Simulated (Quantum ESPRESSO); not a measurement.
# 1T-CrTe2, 1 layer: parallel layout and speed, part 3 of 4

Wanted: time, iterations and memory of 1T-CrTe2, 1 layer by layout of ranks, pools and threads.

Quantum ESPRESSO 7.5; plane-wave DFT, PBE, SSSP efficiency pseudopotentials.

So far. Step 4 (Self-consistent run: 4 ranks, 1 pool, 1 thread a rank): Counted from each run's own zero (the Fermi level), the vacuum level differs from the first run's by -2 meV. Step 5 (Self-consistent run: 2 ranks, 2 pools, 2 threads a rank): Counted from each run's own zero (the Fermi level), the vacuum level differs from the first run's by -2 meV.

### Step 6. Self-consistent run: 2 ranks, 1 pool, 2 threads a rank

c4.in reads:

```
&control
  prefix = 'c4'
  outdir = './out'
  pseudo_dir = './pseudo'
  calculation = 'scf'
  tprnfor = .true.
/
&system
  ibrav = 0
  nat = 3
  ntyp = 2
  ecutwfc = 45
  ecutrho = 360
  occupations = 'smearing'
  smearing = 'fd'
  degauss = 0.004
  assume_isolated = 'esm'
  esm_bc = 'bc1'
  nspin = 2
  starting_magnetization(2) = 0.5
/
&electrons
  conv_thr = 1e-07
  mixing_beta = 0.4
  electron_maxstep = 120
  mixing_mode = 'local-TF'
/
ATOMIC_SPECIES
  Te  127.6000  Te_pbe_v1.uspp.F.UPF
  Cr  51.9961  cr_pbe_v1.5.uspp.F.UPF
CELL_PARAMETERS angstrom
  3.69000000000000 0.00000000000000 0.00000000000000
  -1.84500000000000 3.19563373996458 0.00000000000000
  0.00000000000000 0.00000000000000 20.15537699807804
ATOMIC_POSITIONS crystal
  Te  0.666666666667 0.333333333333 -0.078276308064
  Cr  0.000000000000 0.000000000000 0.000000000000
  Te  0.333333333333 0.666666666667 0.078276308064
K_POINTS automatic
  6 6 1 0 0 0
```

On the command line:

```console
> OMP_NUM_THREADS=2 mpirun -n 2 pw.x -nk 1 -in c4.in > c4.out
```

Log:

```text
[banner, memory and clock lines left out]
Program PWSCF v.7.5 starts
[...]
Message from routine setup:
[...]
number of electrons       =        26.00
     number of Kohn-Sham states=           17
     kinetic-energy cutoff     =      45.0000  Ry
     charge density cutoff     =     360.0000  Ry
[...]
number of k points=     7  Fermi-Dirac smearing, width (Ry)=  0.0040
[...]
Dense  grid:   184827 G-vectors     FFT dimensions: (  45,  45, 240)
[...]
negative rho (up, down):  1.214E-03 5.658E-04
     Starting wfcs are   18 randomized atomic wfcs
[...]
negative rho (up, down):  3.959E-04 9.391E-04
[...]
estimated scf accuracy    <       0.35890415 Ry
     total magnetization       =     2.73 Bohr mag/cell
     absolute magnetization    =     4.34 Bohr mag/cell
[...]
negative rho (up, down):  1.392E-04 1.961E-03
[...]
estimated scf accuracy    <       0.29370787 Ry
     total magnetization       =     2.63 Bohr mag/cell
     absolute magnetization    =     4.01 Bohr mag/cell
[...]
negative rho (up, down):  7.973E-07 3.181E-03
[...]
estimated scf accuracy    <       0.17366365 Ry
     total magnetization       =     2.57 Bohr mag/cell
     absolute magnetization    =     3.98 Bohr mag/cell
[...]
negative rho (up, down):  8.743E-08 3.815E-03
[...]
estimated scf accuracy    <       0.06741717 Ry
     total magnetization       =     2.45 Bohr mag/cell
     absolute magnetization    =     3.79 Bohr mag/cell
[...]
negative rho (up, down):  8.008E-09 3.702E-03
[...]
estimated scf accuracy    <       0.01479393 Ry
     total magnetization       =     2.43 Bohr mag/cell
     absolute magnetization    =     3.50 Bohr mag/cell
[...]
negative rho (up, down):  0.000E+00 3.763E-03
[...]
estimated scf accuracy    <       0.00879176 Ry
     total magnetization       =     2.43 Bohr mag/cell
     absolute magnetization    =     3.44 Bohr mag/cell
[...]
negative rho (up, down):  0.000E+00 3.269E-03
[...]
estimated scf accuracy    <       0.00821227 Ry
     total magnetization       =     2.43 Bohr mag/cell
     absolute magnetization    =     3.43 Bohr mag/cell
[...]
negative rho (up, down):  0.000E+00 3.257E-03
[...]
estimated scf accuracy    <       0.00872711 Ry
     total magnetization       =     2.42 Bohr mag/cell
     absolute magnetization    =     3.24 Bohr mag/cell
[...]
negative rho (up, down):  0.000E+00 3.236E-03
[...]
estimated scf accuracy    <       0.00614875 Ry
     total magnetization       =     2.44 Bohr mag/cell
     absolute magnetization    =     3.30 Bohr mag/cell
[...]
negative rho (up, down):  7.668E-06 3.852E-03
[...]
estimated scf accuracy    <       0.00161113 Ry
     total magnetization       =     2.44 Bohr mag/cell
     absolute magnetization    =     3.32 Bohr mag/cell
[...]
negative rho (up, down):  1.960E-04 3.776E-03
[...]
estimated scf accuracy    <       0.00806058 Ry
     total magnetization       =     2.44 Bohr mag/cell
     absolute magnetization    =     3.47 Bohr mag/cell
[...]
negative rho (up, down):  1.042E-03 4.453E-03
[...]
estimated scf accuracy    <       0.00494270 Ry
     total magnetization       =     2.44 Bohr mag/cell
     absolute magnetization    =     3.42 Bohr mag/cell
[...]
negative rho (up, down):  4.806E-04 3.914E-03
[...]
estimated scf accuracy    <       0.00034150 Ry
     total magnetization       =     2.44 Bohr mag/cell
     absolute magnetization    =     3.35 Bohr mag/cell
[...]
negative rho (up, down):  2.199E-04 3.654E-03
[...]
estimated scf accuracy    <       0.00200663 Ry
     total magnetization       =     2.44 Bohr mag/cell
     absolute magnetization    =     3.31 Bohr mag/cell
[...]
negative rho (up, down):  3.489E-04 3.766E-03
[...]
estimated scf accuracy    <       0.00029786 Ry
     total magnetization       =     2.44 Bohr mag/cell
     absolute magnetization    =     3.33 Bohr mag/cell
[...]
negative rho (up, down):  3.154E-04 3.700E-03
[...]
estimated scf accuracy    <       0.00002258 Ry
     total magnetization       =     2.44 Bohr mag/cell
     absolute magnetization    =     3.33 Bohr mag/cell
[...]
negative rho (up, down):  2.917E-04 3.641E-03
[...]
estimated scf accuracy    <       0.00002366 Ry
     total magnetization       =     2.44 Bohr mag/cell
     absolute magnetization    =     3.32 Bohr mag/cell
[...]
negative rho (up, down):  2.928E-04 3.639E-03
[...]
estimated scf accuracy    <       0.00000668 Ry
     total magnetization       =     2.44 Bohr mag/cell
     absolute magnetization    =     3.32 Bohr mag/cell
[...]
negative rho (up, down):  2.969E-04 3.646E-03
[...]
estimated scf accuracy    <       0.00000258 Ry
     total magnetization       =     2.44 Bohr mag/cell
     absolute magnetization    =     3.32 Bohr mag/cell
[...]
negative rho (up, down):  3.058E-04 3.656E-03
[...]
estimated scf accuracy    <       0.00000011 Ry
     total magnetization       =     2.44 Bohr mag/cell
     absolute magnetization    =     3.32 Bohr mag/cell
[...]
negative rho (up, down):  3.073E-04 3.658E-03
[...]
estimated scf accuracy    <       0.00000061 Ry
     total magnetization       =     2.44 Bohr mag/cell
     absolute magnetization    =     3.32 Bohr mag/cell
[...]
negative rho (up, down):  3.028E-04 3.654E-03
[...]
the Fermi energy is    -5.1389 ev
!    total energy              =    -228.52162279 Ry
     estimated scf accuracy    <       0.00000001 Ry
     smearing contrib. (-TS)   =      -0.00099349 Ry
     internal energy E=F+TS    =    -228.52062931 Ry
[...]
one-electron contribution =     415.56537751 Ry
     hartree contribution      =    -211.16131073 Ry
     xc contribution           =     -51.50478745 Ry
     ewald contribution        =    -381.41990863 Ry
     total magnetization       =     2.44 Bohr mag/cell
     absolute magnetization    =     3.32 Bohr mag/cell
     convergence has been achieved in  22 iterations
     negative rho (up, down):  3.028E-04 3.654E-03
[...]
Total force =     0.045790     Total SCF correction =     0.000224
[...]
```

It took 71 s on 2 MPI ranks of Arm Neoverse V1, shared host; peak memory 0.79 GiB; 3.3 min of CPU time.

This step gave:

| Property | Result |
| --- | --- |
| Fermi energy | -5.139 eV |
| vacuum line at the lower end of the cell, over the Fermi level | 5.139 eV |
| vacuum line at the upper end of the cell, over the Fermi level | 5.139 eV |

The program's own clock; routines nest. Time by routine:

| routine | wall time (s) | calls |
| --- | --- | --- |
| PWSCF | 70.4 | 1 |
| electrons | 67.83 | 1 |
| c_bands | 29.88 | 22 |
| cegterg | 28.76 | 308 |
| h_psi | 23.41 | 1846 |
| vloc_psi | 21.19 | 1846 |
| fftw | 20.8 | 41494 |
| sum_band | 20.09 | 22 |
| newd | 11.15 | 23 |
| mix_rho | 3.63 | 22 |
| v_of_rho | 3.52 | 23 |
| ffts | 1.98 | 2637 |
| init_run | 1.47 | 1 |
| fft | 1.41 | 588 |

Counted from each run's own zero (the Fermi level), the vacuum level differs from the first run's by +0 meV.

### Step 7. SCF with pw.x: 1 rank, 1 pool, 4 threads a rank

c5.in is the input of step 6 with these lines changed:

```diff
@@ -1,3 +1,3 @@
 &control
-  prefix = 'c4'
+  prefix = 'c5'
   outdir = './out'
```

On the command line:

```console
> OMP_NUM_THREADS=4 pw.x -nk 1 -in c5.in > c5.out
```

Log:

```text
[banner, memory and clock lines left out]
Program PWSCF v.7.5 starts
[...]
Message from routine setup:
[...]
number of electrons       =        26.00
     number of Kohn-Sham states=           17
     kinetic-energy cutoff     =      45.0000  Ry
     charge density cutoff     =     360.0000  Ry
[...]
number of k points=     7  Fermi-Dirac smearing, width (Ry)=  0.0040
[...]
Dense  grid:   184827 G-vectors     FFT dimensions: (  45,  45, 240)
[...]
negative rho (up, down):  1.214E-03 5.658E-04
     Starting wfcs are   18 randomized atomic wfcs
[...]
negative rho (up, down):  3.936E-04 9.434E-04
[...]
estimated scf accuracy    <       0.35896605 Ry
     total magnetization       =     2.71 Bohr mag/cell
     absolute magnetization    =     4.34 Bohr mag/cell
[...]
negative rho (up, down):  1.442E-04 1.929E-03
[...]
estimated scf accuracy    <       0.29844749 Ry
     total magnetization       =     2.62 Bohr mag/cell
     absolute magnetization    =     4.03 Bohr mag/cell
[...]
negative rho (up, down):  7.587E-07 3.157E-03
[...]
estimated scf accuracy    <       0.17893754 Ry
     total magnetization       =     2.56 Bohr mag/cell
     absolute magnetization    =     4.00 Bohr mag/cell
[...]
negative rho (up, down):  1.192E-07 3.828E-03
[...]
estimated scf accuracy    <       0.06900383 Ry
     total magnetization       =     2.45 Bohr mag/cell
     absolute magnetization    =     3.81 Bohr mag/cell
[...]
negative rho (up, down):  2.792E-08 3.701E-03
[...]
estimated scf accuracy    <       0.01422760 Ry
     total magnetization       =     2.43 Bohr mag/cell
     absolute magnetization    =     3.53 Bohr mag/cell
[...]
negative rho (up, down):  3.843E-10 3.735E-03
[...]
estimated scf accuracy    <       0.00783215 Ry
     total magnetization       =     2.43 Bohr mag/cell
     absolute magnetization    =     3.44 Bohr mag/cell
[...]
negative rho (up, down):  3.807E-08 3.361E-03
[...]
estimated scf accuracy    <       0.00716052 Ry
     total magnetization       =     2.43 Bohr mag/cell
     absolute magnetization    =     3.44 Bohr mag/cell
[...]
negative rho (up, down):  0.000E+00 3.269E-03
[...]
estimated scf accuracy    <       0.00834460 Ry
     total magnetization       =     2.41 Bohr mag/cell
     absolute magnetization    =     3.24 Bohr mag/cell
[...]
negative rho (up, down):  0.000E+00 3.230E-03
[...]
estimated scf accuracy    <       0.00626649 Ry
     total magnetization       =     2.44 Bohr mag/cell
     absolute magnetization    =     3.28 Bohr mag/cell
[...]
negative rho (up, down):  7.566E-08 3.552E-03
[...]
estimated scf accuracy    <       0.00217151 Ry
     total magnetization       =     2.44 Bohr mag/cell
     absolute magnetization    =     3.30 Bohr mag/cell
[...]
negative rho (up, down):  3.473E-05 3.809E-03
[...]
estimated scf accuracy    <       0.00728467 Ry
     total magnetization       =     2.44 Bohr mag/cell
     absolute magnetization    =     3.42 Bohr mag/cell
[...]
negative rho (up, down):  2.297E-04 3.718E-03
[...]
estimated scf accuracy    <       0.00644336 Ry
     total magnetization       =     2.44 Bohr mag/cell
     absolute magnetization    =     3.43 Bohr mag/cell
[...]
negative rho (up, down):  1.281E-04 3.517E-03
[...]
estimated scf accuracy    <       0.00017627 Ry
     total magnetization       =     2.44 Bohr mag/cell
     absolute magnetization    =     3.34 Bohr mag/cell
[...]
negative rho (up, down):  3.618E-04 3.805E-03
[...]
estimated scf accuracy    <       0.00143087 Ry
     total magnetization       =     2.44 Bohr mag/cell
     absolute magnetization    =     3.32 Bohr mag/cell
[...]
negative rho (up, down):  4.294E-04 3.870E-03
[...]
estimated scf accuracy    <       0.00100494 Ry
     total magnetization       =     2.44 Bohr mag/cell
     absolute magnetization    =     3.32 Bohr mag/cell
[...]
negative rho (up, down):  3.085E-04 3.659E-03
[...]
estimated scf accuracy    <       0.00004160 Ry
     total magnetization       =     2.44 Bohr mag/cell
     absolute magnetization    =     3.32 Bohr mag/cell
[...]
negative rho (up, down):  2.875E-04 3.632E-03
[...]
estimated scf accuracy    <       0.00003850 Ry
     total magnetization       =     2.44 Bohr mag/cell
     absolute magnetization    =     3.32 Bohr mag/cell
[...]
negative rho (up, down):  2.857E-04 3.638E-03
[...]
estimated scf accuracy    <       0.00002502 Ry
     total magnetization       =     2.44 Bohr mag/cell
     absolute magnetization    =     3.32 Bohr mag/cell
[...]
negative rho (up, down):  2.918E-04 3.643E-03
[...]
estimated scf accuracy    <       0.00000019 Ry
     total magnetization       =     2.44 Bohr mag/cell
     absolute magnetization    =     3.32 Bohr mag/cell
[...]
negative rho (up, down):  2.960E-04 3.647E-03
[...]
estimated scf accuracy    <       0.00000057 Ry
     total magnetization       =     2.44 Bohr mag/cell
     absolute magnetization    =     3.32 Bohr mag/cell
[...]
negative rho (up, down):  3.029E-04 3.654E-03
[...]
the Fermi energy is    -5.1405 ev
!    total energy              =    -228.52162276 Ry
     estimated scf accuracy    <       0.00000005 Ry
     smearing contrib. (-TS)   =      -0.00099386 Ry
     internal energy E=F+TS    =    -228.52062890 Ry
[...]
one-electron contribution =     415.56410753 Ry
     hartree contribution      =    -211.16012059 Ry
     xc contribution           =     -51.50470721 Ry
     ewald contribution        =    -381.41990863 Ry
     total magnetization       =     2.44 Bohr mag/cell
     absolute magnetization    =     3.32 Bohr mag/cell
     convergence has been achieved in  21 iterations
     negative rho (up, down):  3.029E-04 3.654E-03
[...]
Total force =     0.045813     Total SCF correction =     0.000355
[...]
```

The job ended after 6.2 min (1 MPI rank; peak memory 0.74 GiB).

Numbers from this step:

* Fermi energy: -5.141 eV
* site moments: -0.1302, 2.636, -0.1302 μB
* vacuum line at the lower end of the cell, over the Fermi level: 5.140 eV
* vacuum line at the upper end of the cell, over the Fermi level: 5.140 eV

The program's own clock; routines nest. Time by routine:

| routine | wall time (s) | calls |
| --- | --- | --- |
| PWSCF | 372 | 1 |
| electrons | 364.6 | 1 |
| fftw | 290.3 | 41598 |
| c_bands | 256.7 | 21 |
| cegterg | 254.6 | 296 |
| h_psi | 251.2 | 1895 |
| vloc_psi | 248.4 | 1895 |
| sum_band | 79.06 | 21 |
| newd | 20.73 | 22 |
| init_run | 5.48 | 1 |
| v_of_rho | 5.18 | 22 |
| mix_rho | 3.93 | 21 |
| wfcinit | 3.59 | 1 |
| ffts | 1.77 | 2532 |

Counted from each run's own zero (the Fermi level), the vacuum level differs from the first run's by +2 meV.

### Step 8. Ground state: 2 ranks, 2 pools, 1 thread a rank

c6.in is the input of step 7 with these lines changed:

```diff
@@ -1,3 +1,3 @@
 &control
-  prefix = 'c5'
+  prefix = 'c6'
   outdir = './out'
```

On the command line:

```console
> OMP_NUM_THREADS=1 mpirun -n 2 pw.x -nk 2 -in c6.in > c6.out
```

Log:

```text
[banner, memory and clock lines left out]
Program PWSCF v.7.5 starts
[...]
Message from routine setup:
[...]
number of electrons       =        26.00
     number of Kohn-Sham states=           17
     kinetic-energy cutoff     =      45.0000  Ry
     charge density cutoff     =     360.0000  Ry
[...]
number of k points=     7  Fermi-Dirac smearing, width (Ry)=  0.0040
[...]
Dense  grid:   184827 G-vectors     FFT dimensions: (  45,  45, 240)
[...]
negative rho (up, down):  1.214E-03 5.658E-04
     Starting wfcs are   18 randomized atomic wfcs
[...]
negative rho (up, down):  3.997E-04 9.485E-04
[...]
estimated scf accuracy    <       0.35838322 Ry
     total magnetization       =     2.72 Bohr mag/cell
     absolute magnetization    =     4.33 Bohr mag/cell
[...]
negative rho (up, down):  1.467E-04 1.920E-03
[...]
estimated scf accuracy    <       0.29974899 Ry
     total magnetization       =     2.63 Bohr mag/cell
     absolute magnetization    =     4.02 Bohr mag/cell
[...]
negative rho (up, down):  2.782E-07 3.144E-03
[...]
estimated scf accuracy    <       0.18220946 Ry
     total magnetization       =     2.57 Bohr mag/cell
     absolute magnetization    =     3.99 Bohr mag/cell
[...]
negative rho (up, down):  3.384E-08 3.848E-03
[...]
estimated scf accuracy    <       0.07176805 Ry
     total magnetization       =     2.45 Bohr mag/cell
     absolute magnetization    =     3.81 Bohr mag/cell
[...]
negative rho (up, down):  9.154E-09 3.715E-03
[...]
estimated scf accuracy    <       0.01445997 Ry
     total magnetization       =     2.43 Bohr mag/cell
     absolute magnetization    =     3.53 Bohr mag/cell
[...]
negative rho (up, down):  9.014E-09 3.742E-03
[...]
estimated scf accuracy    <       0.00781982 Ry
     total magnetization       =     2.43 Bohr mag/cell
     absolute magnetization    =     3.45 Bohr mag/cell
[...]
negative rho (up, down):  2.769E-08 3.346E-03
[...]
estimated scf accuracy    <       0.00730605 Ry
     total magnetization       =     2.43 Bohr mag/cell
     absolute magnetization    =     3.45 Bohr mag/cell
[...]
negative rho (up, down):  1.155E-08 3.232E-03
[...]
estimated scf accuracy    <       0.01175877 Ry
     total magnetization       =     2.41 Bohr mag/cell
     absolute magnetization    =     3.24 Bohr mag/cell
[...]
negative rho (up, down):  6.726E-09 3.207E-03
[...]
estimated scf accuracy    <       0.00894436 Ry
     total magnetization       =     2.43 Bohr mag/cell
     absolute magnetization    =     3.27 Bohr mag/cell
[...]
negative rho (up, down):  1.059E-08 3.434E-03
[...]
estimated scf accuracy    <       0.00679714 Ry
     total magnetization       =     2.43 Bohr mag/cell
     absolute magnetization    =     3.27 Bohr mag/cell
[...]
negative rho (up, down):  1.003E-05 3.901E-03
[...]
estimated scf accuracy    <       0.00146631 Ry
     total magnetization       =     2.44 Bohr mag/cell
     absolute magnetization    =     3.36 Bohr mag/cell
[...]
negative rho (up, down):  6.548E-04 4.175E-03
[...]
estimated scf accuracy    <       0.01085282 Ry
     total magnetization       =     2.44 Bohr mag/cell
     absolute magnetization    =     3.44 Bohr mag/cell
[...]
negative rho (up, down):  3.455E-04 3.627E-03
[...]
estimated scf accuracy    <       0.00188767 Ry
     total magnetization       =     2.44 Bohr mag/cell
     absolute magnetization    =     3.41 Bohr mag/cell
[...]
negative rho (up, down):  4.406E-04 3.953E-03
[...]
estimated scf accuracy    <       0.00513073 Ry
     total magnetization       =     2.44 Bohr mag/cell
     absolute magnetization    =     3.29 Bohr mag/cell
[...]
negative rho (up, down):  5.431E-04 4.020E-03
[...]
estimated scf accuracy    <       0.00045951 Ry
     total magnetization       =     2.44 Bohr mag/cell
     absolute magnetization    =     3.33 Bohr mag/cell
[...]
negative rho (up, down):  3.401E-04 3.751E-03
[...]
estimated scf accuracy    <       0.00005574 Ry
     total magnetization       =     2.44 Bohr mag/cell
     absolute magnetization    =     3.33 Bohr mag/cell
[...]
negative rho (up, down):  3.074E-04 3.669E-03
[...]
estimated scf accuracy    <       0.00012291 Ry
     total magnetization       =     2.44 Bohr mag/cell
     absolute magnetization    =     3.32 Bohr mag/cell
[...]
negative rho (up, down):  2.899E-04 3.633E-03
[...]
estimated scf accuracy    <       0.00002039 Ry
     total magnetization       =     2.44 Bohr mag/cell
     absolute magnetization    =     3.33 Bohr mag/cell
[...]
negative rho (up, down):  3.070E-04 3.655E-03
[...]
estimated scf accuracy    <       0.00000122 Ry
     total magnetization       =     2.44 Bohr mag/cell
     absolute magnetization    =     3.32 Bohr mag/cell
[...]
negative rho (up, down):  3.039E-04 3.654E-03
[...]
estimated scf accuracy    <       0.00000028 Ry
     total magnetization       =     2.44 Bohr mag/cell
     absolute magnetization    =     3.32 Bohr mag/cell
[...]
negative rho (up, down):  3.022E-04 3.654E-03
[...]
estimated scf accuracy    <       0.00000014 Ry
     total magnetization       =     2.44 Bohr mag/cell
     absolute magnetization    =     3.32 Bohr mag/cell
[...]
negative rho (up, down):  3.029E-04 3.655E-03
[...]
the Fermi energy is    -5.1382 ev
!    total energy              =    -228.52162275 Ry
     estimated scf accuracy    <       0.00000008 Ry
     smearing contrib. (-TS)   =      -0.00099313 Ry
     internal energy E=F+TS    =    -228.52062962 Ry
[...]
one-electron contribution =     415.57189723 Ry
     hartree contribution      =    -211.16789831 Ry
     xc contribution           =     -51.50471990 Ry
     ewald contribution        =    -381.41990863 Ry
     total magnetization       =     2.44 Bohr mag/cell
     absolute magnetization    =     3.32 Bohr mag/cell
     convergence has been achieved in  22 iterations
     negative rho (up, down):  3.029E-04 3.655E-03
[...]
Total force =     0.045681     Total SCF correction =     0.000670
[...]
```

Wall time 1.7 min (2 MPI ranks); peak memory 0.88 GiB; 3.4 min of CPU time.

Read from the output:

```
Fermi energy                                                   : -5.138 eV
site moments                                                   : -0.1303, 2.636, -0.1303 μB
vacuum line at the lower end of the cell, over the Fermi level : 5.138 eV
vacuum line at the upper end of the cell, over the Fermi level : 5.138 eV
```

The program's own clock; routines nest. Time by routine:

| routine | wall time (s) | calls |
| --- | --- | --- |
| PWSCF | 101.6 | 1 |
| electrons | 97.88 | 1 |
| c_bands | 42.01 | 22 |
| cegterg | 38.92 | 154 |
| h_psi | 31.08 | 886 |
| fftw | 28.85 | 20488 |
| vloc_psi | 27.51 | 886 |
| sum_band | 23.66 | 22 |
| newd | 11.58 | 23 |
| v_of_rho | 10.58 | 23 |
| mix_rho | 10.33 | 22 |
| ffts | 5.74 | 2565 |
| fft | 5.55 | 588 |
| calbec | 2.28 | 1068 |

Counted from each run's own zero (the Fermi level), the vacuum level differs from the first run's by -1 meV.

(Continued in part 4 of 4.)

[Logs are printed without paths, hosts, clocks, repeated set-up lines and the standing remarks that a program may print on its own settings, such as how far it seeks lower states.]

[Hosts, paths, dates, database ids (printed as entryN), source tags and the programs' standing remarks are cut or masked in the printed files.]

[Maps of the electrostatic potential energy from the unnamed code leave out the sawtooth potential of an applied field or a dipole correction, so their vacuum need not be flat; planar profiles and work functions include it.]
